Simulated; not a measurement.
# Tunnelling across a broken In chain: predicting one gap

Set-up. Plane waves with PAW datasets at the program's default cutoffs, Fermi-Dirac smearing of 0.05 eV, chains in boxes 7.5 Å wide or more, moments seeded when the perfect chain is relaxed. PBE, no spin-orbit coupling; one bond is opened by s Å beyond its relaxed length, the other atoms of a straight cell of 12 kept, without spin, and the conductance taken at 300 K.

```tsv
run	G (G₀)	largest error term (%)	s	ln G
+1.8 Å	0.608	2	1.8	−0.4975
+2.5 Å	0.1755	2	2.5	−1.74
+3.3 Å	0.03999	1	3.3	−3.219
```

One run is withheld: run = +4.2 Å, with s = 4.2. Fit a straight line ln G = a + b × s to the 3 rows shown and predict it.

**Fit.** The means are 2.533 for s and −1.819 for ln G. The sum of products of deviations is −2.045 and the sum of squares in s is 1.127, so b = −2.045 / 1.127 = −1.815 and a = −1.819 − (−1.815) × 2.533 = 2.78. The residuals' standard deviation, with 1 degree of freedom, is σ = 0.023.

**Prediction.** ln G = 2.78 + (−1.815) × 4.2 = −4.844, that is 0.00788 G₀. The run gave 0.00767 G₀ (ln G = −4.871), so the prediction less the run is +0.027. The standard error of a prediction there, σ√(1 + 1/3 + (4.2 − 2.533)²/1.127), is 0.044, and the miss is 0.61 times that, for a point outside the fitted range. With so few rows σ is itself uncertain.

Caveats: Between neighbouring runs the slope of ln G lies between −1.85 and −1.77 per Å, so one exponential is an approximation. Error terms (up to 2 %, withheld run included) bound how much a small miss can mean. Broken ends may want a moment where none was allowed. No image potential, spin-orbit coupling or relaxation; a bent or dimerised chain may be lower in energy. Series of this kind are told only where this holds: one magnetic state in all runs, error terms under 60 %, and the runs' own leads conduct as the perfect chain does. 36 of 42 did.

Measured cost of this study's runs, whether or not they are used above (SCF, transmission and DOS, PBE, In, 12 atoms, k-mesh 1×1×4, cutoff 420 eV): 4 runs, 41 to 43 s each, on 4 threads of Arm Neoverse V2, shared host.

[Logs are printed without paths, hosts, clocks, repeated set-up lines and the standing remarks that a program may print on its own settings, such as how far it seeks lower states.]
